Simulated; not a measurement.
# MoSi2N4 bilayer (AB) in a perpendicular field

Wanted: the out-of-plane response of the MoSi2N4 bilayer (AB). A positive field points along +c.

Method: plane-wave DFT, PBE-D3(BJ), built-in PAW, in the first sound run; inputs show where later runs differ.

**1. Starting point**

The cell holds 14 atoms: 8 N, 4 Si and 2 Mo. Its edges and angles: a = 2.920 Å, b = 2.920 Å, c = 34.924 Å, α = 90.0°, β = 90.0°, γ = 120.0°. Regions: layer 1: MoSi2N4, 7 atoms (4 N, 2 Si and 1 Mo); layer 2: MoSi2N4, 7 atoms (4 N, 2 Si and 1 Mo). Vacuum lies along c.

Structure file:

```xyz
14
Lattice="2.9200 0.0000 0.0000 -1.4600 2.5288 0.0000 0.0000 0.0000 34.9236" Properties=species:S:1:pos:R:3
N     0.0000    0.0000    9.0000
Si    0.0000    1.6859    9.4694
N     0.0000    1.6859   11.2194
Mo    0.0000    0.0000   12.4309
N     0.0000    1.6859   13.6424
Si    0.0000    1.6859   15.3924
N     0.0000    0.0000   15.8618
N     0.0000    1.6859   19.0618
Si    1.4600    0.8429   19.5312
N     1.4600    0.8429   21.2812
Mo    0.0000    1.6859   22.4927
N     1.4600    0.8429   23.7041
Si    1.4600    0.8429   25.4541
N     0.0000    1.6859   25.9236
```

**2. Relaxation**

The starting cell is a guess, so the in-plane lattice and the atoms are relaxed first, with the slab cut off from its images along the normal. The program lengthens the vector along the normal by itself, so c and the volume that it reports differ from the typed ones.

input.yaml

```yaml
crystal:
  lattice:
    - [2.92, 0.0, 0.0]
    - [-1.46, 2.5287941791, 0.0]
    - [0.0, 0.0, 34.9235812344]
  atoms:
    - { symbol: "N", position: [0.0, 0.0, 0.2577055297] }
    - { symbol: Si, position: [0.3333333333, 0.6666666667, 0.2711472291] }
    - { symbol: "N", position: [0.3333333333, 0.6666666667, 0.3212566376] }
    - { symbol: Mo, position: [0.0, 0.0, 0.3559456066] }
    - { symbol: "N", position: [0.3333333333, 0.6666666667, 0.3906345757] }
    - { symbol: Si, position: [0.3333333333, 0.6666666667, 0.4407439842] }
    - { symbol: "N", position: [0.0, 0.0, 0.4541856836] }
    - { symbol: "N", position: [0.3333333333, 0.6666666667, 0.5458143164] }
    - { symbol: Si, position: [0.6666666667, 0.3333333333, 0.5592560158] }
    - { symbol: "N", position: [0.6666666667, 0.3333333333, 0.6093654243] }
    - { symbol: Mo, position: [0.3333333333, 0.6666666667, 0.6440543934] }
    - { symbol: "N", position: [0.6666666667, 0.3333333333, 0.6787433624] }
    - { symbol: Si, position: [0.6666666667, 0.3333333333, 0.7288527709] }
    - { symbol: "N", position: [0.3333333333, 0.6666666667, 0.7422944703] }
  periodic: [true, true, false]
kpoints:
  mp_grid: { grid: [12, 12, 1] }
hamiltonian:
  xc: pbe
  dispersion: d3bj
scf:
  occupations: { method: fermi_dirac, width: 0.05 }
  convergence: { dr2_threshold: 1.0e-09 }
relax:
  f_tol: 0.004
  max_steps: 90
  cell: {}
output:
  write_potential: true
  write_density: true
  volumetric_format: npy
```

Launch:

```console
dft run input.yaml --threads 4 --pin off --max-ram 6144MiB --backend cpu --events-out ev --progress --plain --runs-dir out
```

Numbers of over 12 decimals in the logs are rounded to 6 here.

The program printed:

```text
Warning: crystal.periodic: the lattice vector that does not repeat stood 0.000° off the slab's normal, 34.924 Å along it as the deck builds it. The run solves the slab on a vector along the normal, 57.647 Å long, with every atom where it was (on the deck's vector they left 18.00 Å outside them, and the widest stretch free of ions among them is 3.20 Å). A fractional position that the run reports is one of the run's ce [...]
Warning: relax.cell: scf.convergence.dr2_threshold = 1e-9 eV is looser than the 1.93135621641e-10 eV advised for a relaxation that steers and ends on the stress (1e-10 eV for each atom of the cell: 14, times the square of relax.cell.stress_2d_tol = 0.05 N/m over 26.9 Å (the atoms' height at the walk's start and 5 Å past either face), 1.857e-2 GPa, over a crystal's default 0.05). What an SCF threshold leaves in a stress goes as its square root, and in the free energy as the threshold itself, and one threshold admits the most on a small cell: [figures from the program's tests cut] Set scf.convergence.dr2_threshold to 1.93135621641e-10 eV or tighter. [rest of the remark cut]
crystal.periodic: the lattice vector that does not repeat stood 0.000° off the slab's normal, 34.924 Å along it as the deck builds it. The run solves the slab on a vector along the normal, 57.647 Å long, with every atom where it was (on the deck's vector they left 18.00 Å outside them, and the widest stretch free of ions among them is 3.20 Å). A fractional position that the run reports is one of the run's cell, which [...]
Engine: dft, aarch64-unknown-linux-gnu
Pseudopotentials: kind: paw
Pseudopotential: N, paw, valence charge 5, recommended cutoff 420 eV (normal), N.paw
Pseudopotential: Si, paw, valence charge 4, recommended cutoff 420 eV (normal), Si.paw
Pseudopotential: Mo, paw, valence charge 14, recommended cutoff 420 eV (normal), Mo.paw
Functional definition: PBE
  parameter kappa = 0.804
  parameter beta = 0.066725
  exchange = pbe_x(kappa = kappa, mu = beta*pi^2/3)
  correlation = pbe_c(beta = beta)
Crystal: 14 atoms, lattice volume = 425.671 Å³
Basis set: ecut = 420 eV, 8257 PW (Γ), exchange–correlation on 40×40×800 points (8 copies of the dense FFT grid, shifted against one another)
Bands: 56, of which v1, the nominal top of the filled ones, is band 42 counted from 1 (41 counted from 0)
Symmetry: 6 space group operations
Space group: P3m1 (ITA 156), of the structure as read, at distance tolerance 7.5e-5 Å
k-points: 19 of 144 (time reversal used)
Non-local potential: N, projectors of the file, l = 0: 2, l = 1: 2, l = 2: 1
Non-local potential: Si, projectors of the file, l = 0: 2, l = 1: 2, l = 2: 2
Non-local potential: Mo, projectors of the file, l = 0: 3, l = 1: 2, l = 2: 2, l = 3: 1
PAW form: soft (Blöchl's): semilocal exchange-correlation on the pseudo side does not see the compensation charge
PAW one-centre angular grid: N, 110 points (default); XC on 64 Gauss nodes
PAW one-centre angular grid: Si, 110 points (default); XC on 64 Gauss nodes
PAW one-centre angular grid: Mo, 590 points (default); XC on 64 Gauss nodes
Initial density: superposition of atomic densities (neutral atoms: chi_scale 0, normalization atom), corrected by the library's trained network
Initial wavefunctions: pseudopotential atomic-orbital guess
Functional: x = pbe(κ = 0.804, μ = 0.219515), c = pbe(β = 0.066725)
SCF iter   1: F=—  HF=-15543.502603 eV  |F-HF|=—  |Δ(HF+E_count)|=         —  Δρ=3.43e-3  dr2=2.61e-2  ethr=1.77e-3  ⟨swp⟩=13.3  Hψ=8076  notcnv=0  defer=32
preconditioner: auto → Resta (q_TF=auto, 2.082 Å⁻¹)  ε∞=2.6  [insulator: Δε(μ)=1.433 eV  Ē_g=11.794 eV  σ=0.050 eV  W_gap=1.00  n_scr=38 (ndim 8)  ℏωp=14.8 eV  f_vac=0.650  D(μ)=0.00/eV (n_scr^D=0)  ε∞_Penn≈2.6  vacuum switching on, ρ_ref=1.0e-2 e/Å³]
SCF iter   2: F=—  HF=-15543.510573 eV  |F-HF|=—  |Δ(HF+E_count)|=   7.97e-3  Δρ=1.92e-3  dr2=9.33e-3  ethr=3.11e-5  ⟨swp⟩=4.2  Hψ=3243  notcnv=0  defer=130
SCF iter   3: F=—  HF=-15543.514464 eV  |F-HF|=—  |Δ(HF+E_count)|=   3.89e-3  Δρ=1.08e-3  dr2=9.60e-3  ethr=1.11e-5  ⟨swp⟩=2.9  Hψ=1899  notcnv=0  defer=130
SCF iter   4: F=—  HF=-15543.514667 eV  |F-HF|=—  |Δ(HF+E_count)|=   2.03e-4  Δρ=2.13e-4  dr2=4.24e-4  ethr=1.11e-5  ⟨swp⟩=2.8  Hψ=1549  notcnv=0  defer=130
SCF iter   5: F=—  HF=-15543.514694 eV  |F-HF|=—  |Δ(HF+E_count)|=   2.74e-5  Δρ=1.25e-4  dr2=9.39e-5  ethr=5.05e-7  ⟨swp⟩=3.2  Hψ=2239  notcnv=0  defer=130
SCF iter   6: F=—  HF=-15543.514564 eV  |F-HF|=—  |Δ(HF+E_count)|=   1.30e-4  Δρ=5.54e-5  dr2=1.70e-5  ethr=1.12e-7  ⟨swp⟩=2.9  Hψ=1831  notcnv=0  defer=130
SCF iter   7: F=—  HF=-15543.514564 eV  |F-HF|=—  |Δ(HF+E_count)|=   2.03e-7  Δρ=1.98e-5  dr2=1.80e-6  ethr=2.03e-8  ⟨swp⟩=3.3  Hψ=2040  notcnv=0  defer=130
SCF iter   8: F=—  HF=-15543.514454 eV  |F-HF|=—  |Δ(HF+E_count)|=   1.10e-4  Δρ=6.25e-6  dr2=2.00e-7  ethr=2.14e-9  ⟨swp⟩=3.5  Hψ=2290  notcnv=0  defer=130
SCF iter   9: F=—  HF=-15543.514454 eV  |F-HF|=—  |Δ(HF+E_count)|=   4.01e-8  Δρ=3.58e-6  dr2=1.50e-7  ethr=2.39e-10  ⟨swp⟩=3.2  Hψ=1935  notcnv=0  defer=130
SCF iter  10: F=—  HF=-15543.514454 eV  |F-HF|=—  |Δ(HF+E_count)|=   1.46e-9  Δρ=1.06e-6  dr2=5.24e-9  ethr=1.78e-10  ⟨swp⟩=2.8  Hψ=1535  notcnv=0  defer=130
SCF iter  11: F=-15543.514454 eV  HF=-15543.514454 eV  |F-HF|=2.06e-9  |Δ(HF+E_count)|=   1.87e-9  Δρ=4.67e-7  dr2=8.13e-10  ethr=1.19e-12  ⟨swp⟩=13.7  Hψ=9697  notcnv=0
SCF 1 converged in 11 iterations: F = -15543.514454 eV  dr2 = 8.13e-10
  greatest PAW one-centre occupation: 0.998 electrons in one spin orbital (limit 2), on the Mo atom at site 3 (counted from 0), in its partial waves of l = 0
relax step   1: F+E_penalty+E_count = -15543.51445355 eV  Δ(F+E_penalty+E_count) = +0.000e0 eV  max|allowed force component| = 7.284e-1 eV/Å  Δτ_max = 0.0000 Å  P = -9.901 N/m  Ω = 425.671 Å³  fix = [c, alpha, beta]  reactions: c +0.000 N/m  (11 SCF iters, accepted)
Crystal: 14 atoms, lattice volume = 414.826 Å³
Basis set: ecut = 420 eV, 8101 PW (Γ), exchange–correlation on 40×40×800 points (8 copies of the dense FFT grid, shifted against one another)
Initial density: handed on by an earlier stage of this run
Initial wavefunctions: those handed on with the density
iter 1 solved again at ethr=1.03e-3 eV; its pass at ethr=3.10e-3 eV (dr2=8.63e-1 eV) is discarded
SCF iter   1: F=—  HF=-15543.904601 eV  |F-HF|=—  |Δ(HF+E_count)|=         —  Δρ=1.53e-2  dr2=8.70e-1  ethr=1.03e-3  ⟨swp⟩=3.9  Hψ=7219  notcnv=0  defer=1
[...]
relax step   6: F+E_penalty+E_count = -15543.73822003 eV  Δ(F+E_penalty+E_count) = -2.477e-4 eV  max|allowed force component| = 9.126e-4 eV/Å  Δτ_max = 0.0014 Å  P = -0.003 N/m  Ω = 415.827 Å³  energy of the carried Pulay correction = +1.013e-2 eV  fix = [c, alpha, beta]  reactions: c -0.000 N/m  (8 SCF iters, accepted)
[...]
relax step   7: F+E_penalty+E_count = -15543.72934020 eV  Δ(F+E_penalty+E_count) = +8.880e-3 eV  max|allowed force component| = 8.341e-4 eV/Å  Δτ_max = 0.0000 Å  P = -0.251 N/m  Ω = 415.827 Å³  fix = [c, alpha, beta]  reactions: c -0.000 N/m  stress off target by 2.51e-1 N/m on what of the cell is left free  SCF on the basis re-selected at this cell (its energy is not comparable with the rows above)  (7 SCF iters)
[...]
relax step   8: F+E_penalty+E_count = -15543.72950715 eV  Δ(F+E_penalty+E_count) = -1.669e-4 eV  max|allowed force component| = 2.446e-4 eV/Å  Δτ_max = 0.0007 Å  P = -0.009 N/m  Ω = 415.686 Å³  energy of the carried Pulay correction = +1.466e-4 eV  fix = [c, alpha, beta]  reactions: c -0.000 N/m  (7 SCF iters, accepted)
iter 1 solved again at ethr=4.10e-7 eV; its pass at ethr=3.10e-3 eV (dr2=3.44e-4 eV) is discarded
SCF iter   1: F=—  HF=-15543.729498 eV  |F-HF|=—  |Δ(HF+E_count)|=         —  Δρ=4.10e-6  dr2=3.71e-8  ethr=4.10e-7  ⟨swp⟩=6.7  Hψ=14154  notcnv=0
eigensolver tolerance schedule: the retry pair's looser diagonalisation over-reported the residual by 9280.98 of it (diagonalisation noise at an unbounded share of the residual, at the tolerance the schedule requests for it); recorded, not acted on — ethr = c·dr2/N_el stays at c = 1.0e-1
preconditioner: auto → Resta (q_TF=auto, 2.090 Å⁻¹)  ε∞=2.6  [insulator: Δε(μ)=1.867 eV  Ē_g=11.840 eV  σ=0.050 eV  W_gap=1.00  n_scr=38 (ndim 8)  ℏωp=15.0 eV  f_vac=0.650  D(μ)=0.00/eV (n_scr^D=0)  ε∞_Penn≈2.6  vacuum switching on, ρ_ref=1.0e-2 e/Å³]
SCF iter   2: F=—  HF=-15543.729296 eV  |F-HF|=—  |Δ(HF+E_count)|=   2.03e-4  Δρ=2.32e-6  dr2=2.48e-8  ethr=4.41e-11  ⟨swp⟩=6.8  Hψ=4883  notcnv=0
SCF iter   3: F=—  HF=-15543.729296 eV  |F-HF|=—  |Δ(HF+E_count)|=   3.90e-9  Δρ=1.58e-6  dr2=6.48e-9  ethr=2.95e-11  ⟨swp⟩=2.3  Hψ=1301  notcnv=0
SCF iter   4: F=—  HF=-15543.729296 eV  |F-HF|=—  |Δ(HF+E_count)|=   1.94e-9  Δρ=8.91e-7  dr2=3.14e-9  ethr=7.71e-12  ⟨swp⟩=3.2  Hψ=2019  notcnv=0
SCF iter   5: F=-15543.729296 eV  HF=-15543.729296 eV  |F-HF|=1.93e-9  |Δ(HF+E_count)|=   1.15e-9  Δρ=3.82e-7  dr2=3.99e-10  ethr=1.19e-12  ⟨swp⟩=18.8  Hψ=10791  notcnv=0
SCF 9 converged in 5 iterations: F = -15543.729296 eV  dr2 = 3.99e-10
relax step   9: F+E_penalty+E_count = -15543.72929586 eV  Δ(F+E_penalty+E_count) = +2.113e-4 eV  max|allowed force component| = 2.524e-4 eV/Å  Δτ_max = 0.0000 Å  P = -0.011 N/m  Ω = 415.686 Å³  fix = [c, alpha, beta]  reactions: c -0.000 N/m  stress off target by 1.12e-2 N/m on what of the cell is left free  SCF on the basis re-selected at this cell (its energy is not comparable with the rows above)  (5 SCF iters)
basis re-selected at this cell: Δ(F+E_penalty+E_count) = +2.113e-4 eV, ΔP = -0.003 N/m vs the last step (what re-selecting the basis moved, of the pressure what is left beyond the Pulay correction that the steps carried, after the strain that the cell walked since its last selection, with what the two solves' SCF thresholds leave and, on support functions, any second-order correction that the steps lacked; it is no m [...]
WARN: The output density's exchange-correlation potential varies sharply where the density is thin. Do not read a vacuum level from v_tot or v_xc, or from such a field of the output density. On a cell that repeats whose density bears no net charge and no dipole along the vacuum's axis use v_es (v_loc + v_h of the components); under efield.dipole_correction with no amplitude use v_es + v_field, which holds any externa [...]
SCF converged after 5 iterations
Free energy (F): -15543.729296 eV
Harris-Foulkes:  -15543.729296 eV  (|F-HF|=1.93e-9)
Internal energy: -15543.729296 eV  (E = F + TS)
E sigma→0 (E₀):  -15543.729296 eV
Fermi energy:    -4.515218 eV
--- Per-component energies (eV) ---
  E_band       = -1631.945987
  E_kinetic    = 2131.512788
  E_local      = -722228.649345  (includes V_loc(G=0)·N_el)
  E_nonlocal   = 743.477232
  E_hartree    = 359722.585841
  E_xc         = -1080.153244
  E_vxc        = -1272.067969  (∫ρ·V_xc dr)
  E_paw        = -9472.934348  (= ΣΔE_a)
  E_vpaw       = -451.392298  (= ΣTr[D̂ρ^β])
  E_aug_tail   = 0.000937  (compensation charges beyond the density's cutoff)
  E_ewald      = 354644.410903
  E_disp       = -3.980060  (pairwise vdW)
  E_smearing   = -0.000000  (= −TS)
  E_closure    = -0.000000  (closes the sum)
  Σ components = -15543.729296   (vs F -15543.729296, Δ=0.00e0)
--- Forces (eV/Å), atoms counted from 1 ---
  atom   1  N      0.00000000    -0.00000000     0.00012813
  atom   2  Si     0.00000000     0.00000000     0.00011062
  atom   3  N     -0.00000000    -0.00000000    -0.00017010
  atom   4  Mo    -0.00000000    -0.00000000     0.00009061
  atom   5  N      0.00000000    -0.00000000     0.00022844
  atom   6  Si     0.00000000     0.00000000    -0.00009015
  atom   7  N     -0.00000000    -0.00000000    -0.00013835
  atom   8  N      0.00000000    -0.00000000     0.00015957
  atom   9  Si     0.00000000     0.00000000     0.00009912
  atom  10  N      0.00000000    -0.00000000    -0.00025173
  atom  11  Mo     0.00000000    -0.00000000    -0.00011123
  atom  12  N      0.00000000    -0.00000000     0.00017985
  atom  13  Si     0.00000000     0.00000000    -0.00010095
  atom  14  N      0.00000000    -0.00000000    -0.00012392
  max |Σ_I F_I| component: 9.91e-6 eV/Å
--- 2D stress c σ (N/m, compression-positive) ---
       -0.011187       0.000000      -0.000000
        0.000000      -0.011187      -0.000000
       -0.000000      -0.000000      -0.000000
  P = ½ c Tr σ = -0.0112 N/m
--- Band table (eV; the first three rows and the last of 19) ---
  k-point 0: bands = [... 38 lower, -7.7769, -7.4755, -5.6168, -5.4463, -2.6374, -2.6374, -2.4921, -2.4921, ... 10 higher]
  k-point 1: bands = [... 38 lower, -7.6361, -7.3750, -5.6974, -5.5431, -2.8061, -2.6650, -2.6542, -2.5197, ... 10 higher]
  k-point 2: bands = [... 38 lower, -7.6723, -7.4459, -6.0754, -5.9300, -2.9124, -2.7468, -2.7208, -2.5754, ... 10 higher]
  k-point 18: bands = [... 38 lower, -6.9449, -6.8010, -5.9686, -5.8241, -3.5789, -3.4326, -2.2567, -2.1284, ... 10 higher]
  ° read free of the cell's end (the report's vacuum.weakly_bound_levels)
--- Relaxed structure (7 steps of the walk, 7 accepted, 2 SCFs on fresh bases) ---
  F+E_penalty+E_count = -15543.72929586 eV   max|allowed force component| = 2.524e-4 eV/Å   (the final SCF, on the basis selected at the relaxed cell)
  cell:  # Å, volume = 415.6856 Å³
    - [2.885547, 0, 0]
    - [-1.442774, 2.498957, 0]
    - [0, 0, 57.647162]
  atoms:
    - { symbol: N, position: [-8.194503276956737e-17, -3.814031478960469e-17, 0.155314] }
    - { symbol: Si, position: [0.333333, 0.666667, 0.164428] }
    - { symbol: N, position: [0.333333, 0.666667, 0.194798] }
    - { symbol: Mo, position: [-8.194503276956735e-17, -3.814031478960467e-17, 0.216536] }
    - { symbol: N, position: [0.333333, 0.666667, 0.238267] }
    - { symbol: Si, position: [0.333333, 0.666667, 0.268621] }
    - { symbol: N, position: [-8.194503276956737e-17, -3.814031478960468e-17, 0.277644] }
    - { symbol: N, position: [0.333333, 0.666667, 0.328156] }
    - { symbol: Si, position: [0.666667, 0.333333, 0.337201] }
    - { symbol: N, position: [0.666667, 0.333333, 0.367553] }
    - { symbol: Mo, position: [0.333333, 0.666667, 0.389281] }
    - { symbol: N, position: [0.666667, 0.333333, 0.411020] }
    - { symbol: Si, position: [0.666667, 0.333333, 0.441390] }
    - { symbol: N, position: [0.333333, 0.666667, 0.450504] }
```

Elapsed: 5.3 min, on 4 threads of Arm Neoverse N1, shared host; peak memory 1.1 GiB; 20 min of CPU time.

The steps of the relaxation:

```csv
step,energy less that of the first step (eV),largest force component (eV/Å),volume (Å³)
1,0.0000,0.7284,425.67
2,-0.2012,0.3658,414.83
3,-0.2209,0.1488,416.14
4,-0.2232,0.0848,415.95
5,-0.2235,0.0448,415.95
6,-0.2238,0.0009,415.83
7*,-0.2149,0.0008,415.83
8,-0.2151,0.0002,415.69
9*,-0.2148,0.0003,415.69
```

Relaxation steps marked * repeat the geometry before them on a plane-wave basis chosen anew for their cell, so energy and pressure can jump there.

Forces are held to the 6 operations that the run works with; a distortion that breaks them can't arise in this run.

```csv
cell as run,before,after,change
a (Å),2.920,2.886,-1.2 %
b (Å),2.920,2.886,-1.2 %
```

The atoms that moved most (Å, along periodic axes as changes of fractional coordinates times the final cell, across vacuum about the mean position):

```csv
atom,dx,dy,dz,length
N8,0.000,0.000,-0.145,0.145
N7,0.000,0.000,0.144,0.144
N5,0.000,0.000,0.093,0.093
Si6,0.000,0.000,0.093,0.093
N10,0.000,0.000,-0.093,0.093
Si9,0.000,0.000,-0.093,0.093
Mo4,0.000,0.000,0.052,0.052
Mo11,0.000,0.000,-0.052,0.052
```

The relaxed structure:

```xyz
14
Lattice="2.8855 0.0000 0.0000 -1.4428 2.4990 0.0000 0.0000 0.0000 57.6472" Properties=species:S:1:pos:R:3
N     0.0000    0.0000    8.9534
Si    0.0000    1.6660    9.4788
N     0.0000    1.6660   11.2295
Mo    0.0000    0.0000   12.4827
N     0.0000    1.6660   13.7354
Si    0.0000    1.6660   15.4853
N     0.0000    0.0000   16.0054
N     0.0000    1.6660   18.9173
Si    1.4428    0.8330   19.4387
N     1.4428    0.8330   21.1884
Mo    0.0000    1.6660   22.4410
N     1.4428    0.8330   23.6941
Si    1.4428    0.8330   25.4449
N     0.0000    1.6660   25.9703
```

This step gave:

* gap on the k-mesh: 1.867 eV

The lattice constant a goes from 2.920 to 2.886 Å.

(Continued in part 2 of 3.)

[Logs are printed without paths, hosts, clocks, repeated set-up lines and the standing remarks that a program may print on its own settings, such as how far it seeks lower states.]

[Hosts, paths, dates, database ids (printed as entryN), source tags and the programs' standing remarks are cut or masked in the printed files.]

[Maps of the electrostatic potential energy from the program leave out the sawtooth potential of an applied field or a dipole correction, so their vacuum need not be flat; planar profiles and work functions include it.]
